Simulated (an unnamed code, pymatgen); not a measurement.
# Powder indexing, worked

Radiation: neutrons of λ = 1.1545 Å. One phase. It contains Ba, Ni and Cl.

Simulated with pymatgen: kinematic powder neutron diffraction, constant wavelength, bound coherent scattering lengths of natural elements, Lorentz factor 1/(sin² θ cos θ), nuclear scattering alone; no thermal factor. In this Laue class inequivalent planes fall at the same angle; a line is named by one strong member, which may differ between radiations. Listed are lines of intensity 0.1 or more between 2° and 45°.

```tsv
2θ (°)	I
12.011	26.4
14.457	14.6
18.837	34.5
19.250	0.8
23.826	45.4
24.157	0.9
25.176	4.7
26.110	22.4
28.266	100.0
29.151	7.1
29.970	1.8
31.630	23.6
34.937	7.5
35.171	0.7
36.096	0.6
36.586	30.1
37.990	8.9
38.208	23.2
38.890	6.0
39.071	0.7
41.867	47.6
43.549	10.1
44.355	48.6
```

**Task.** Index the lines, give the cell and say what the absences tell of the space group.

The lines index on hexagonal axes, where 1/d² = 4(h² + hk + k²)/(3a²) + l²/c². Least squares over the listed lines gives 4/(3a²) = 0.015838 and 1/c² = 0.017014 Å⁻².

```
2θ (°)  1/d² obs  hkl  1/d² calc
12.011   0.03285  101    0.03285
14.457   0.04751  110    0.04751
18.837   0.08037  021    0.08036
19.250   0.08390  012    0.08389
23.826   0.12788  211    0.12788
24.157   0.13140  202    0.13141
25.176   0.14254  300    0.14254
26.110   0.15313  003    0.15312
28.266   0.17892  122    0.17892
29.151   0.19006  220    0.19005
29.970   0.20064  113    0.20064
31.630   0.22290  131    0.22290
34.937   0.27042  401    0.27042
35.171   0.27394  312    0.27395
36.096   0.28805  104    0.28806
36.586   0.29566  303    0.29566
37.990   0.31793  321    0.31793
38.208   0.32146  042    0.32146
38.890   0.33259  410    0.33259
39.071   0.33557  024    0.33557
41.867   0.38309  214    0.38308
43.549   0.41297  051    0.41296
44.355   0.42762  330    0.42762
```

Cell: a = 9.1753 Å, c = 7.6665 Å; volume 559.0 Å³.

All indices obey -h+k+l=3n, so the lattice is rhombohedrally centred (R). The space group sets no further condition on zones or rows. Absences alone leave R3, R-3, R32, R3m and R-3m; intensities must choose among them.

The lines alone don't give the cell's content. In the model, 3 formula units of BaNiCl6 fill the cell, 23.3 Å³ a site, density 3.64 g/cm³.

The structure behind the pattern is BaNiCl6 in R-3m (no. 166):

| site | atom | x | y | z |
| --- | --- | --- | --- | --- |
| 3b | Ba | 0 | 0 | 1/2 |
| 3a | Ni | 0 | 0 | 0 |
| 18h | Cl | 0.2195 | 0.4390 | 0.4981 |

The structure is made up (other elements in a known structure type) and was relaxed with DFT (PBEsol) in that symmetry; it need not be stable.

Run times and hardware (BaNiCl6), all on 4 threads of Arm Neoverse V1, shared host:

| program | run | level | atoms | k-mesh | cutoff | wall time |
| --- | --- | --- | --- | --- | --- | --- |
| pymatgen | neutron powder pattern | – | – | – | – | 1.5 s |
| unnamed code | cell relaxation | PBEsol, spin-polarised | 8 | 5×5×5 | 420 eV | 62 s |

[Logs are printed without paths, hosts, clocks, repeated set-up lines and the standing remarks that a program may print on its own settings, such as how far it seeks lower states.]

[A formula made up here can match a known compound.]
